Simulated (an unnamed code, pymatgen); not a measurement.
## What cell gives these lines?

A single-phase powder gives the lines below with neutrons of λ = 1.5402 Å. It contains W, Mn, Mg and O. Its calculated density is 6.74 g/cm³.

Calculated pattern (pymatgen): kinematic powder neutron diffraction, constant wavelength, bound coherent scattering lengths of natural elements, Lorentz factor 1/(sin² θ cos θ), nuclear scattering alone, no thermal factor. Listed are lines of intensity 1 or more between 10° and 45°.

| 2θ (°) | I |
| --- | --- |
| 17.649 | 20.3 |
| 23.182 | 85.8 |
| 24.626 | 64.6 |
| 31.587 | 3.0 |
| 34.399 | 4.5 |
| 35.421 | 2.2 |
| 35.735 | 86.6 |
| 36.412 | 100.0 |
| 43.606 | 70.2 |

**Task.** Index the lines, give the cell and say what the absences tell of the space group.

A cell with orthorhombic axes accounts for every line: 1/d² = h²/a² + k²/b² + l²/c². Least squares over the listed lines gives 1/a² = 0.066759, 1/b² = 0.058152 and 1/c² = 0.009921 Å⁻².

```
2θ (°)  1/d² obs  hkl  1/d² calc
17.649   0.03968  002    0.03968
23.182   0.06807  011    0.06807
24.626   0.07668  101    0.07668
31.587   0.12491  110    0.12491
34.399   0.14744  013    0.14744
35.421   0.15604  103    0.15605
35.735   0.15873  004    0.15873
36.412   0.16460  112    0.16459
43.606   0.23261  020    0.23261
```

Cell: a = 3.8703 Å, b = 4.1468 Å, c = 10.0399 Å; volume 161.1 Å³. The axes may be named in another order, which changes the symbols below.

All indices obey h+k+l=2n, so the lattice is body-centred (I). The space group sets no further condition on zones or rows. Absences alone leave I222, I2_12_12_1, I2mm, Im2m, Imm2 and Immm; intensities must choose among them.

The cell's mass is ρV/1.6605 = 654 u, which 2 × MgMnWO4 (327.08 u each) matches.

The structure behind the pattern is MgMnWO4 in Imm2 (no. 44):

```csv
site,atom,x,y,z
2a,W,0,0,0.0022
2b,Mn,0,1/2,0.8236
2b,Mg,1/2,0,0.7263
2a,O,0,0,0.7889
2b,O,1/2,0,0.5256
2a,O,1/2,1/2,0.7123
2b,O,1/2,0,0.9957
```

A made-up structure: cell and coordinates come from a PBE relaxation of a made-up starting structure.

Run times and hardware (MgMnWO4), all on 4 threads of Arm Neoverse V2, shared host:

| program | run | level | atoms | k-mesh | cutoff | wall time |
| --- | --- | --- | --- | --- | --- | --- |
| pymatgen | neutron powder pattern | – | – | – | – | 1.1 s |
| unnamed code | cell relaxation | PBE, spin-polarised | 7 | 7×7×7 | 420 eV | 4.2 min |

[Logs are printed without paths, hosts, clocks, repeated set-up lines and the standing remarks that a program may print on its own settings, such as how far it seeks lower states.]

[A formula made up here can match a known compound.]
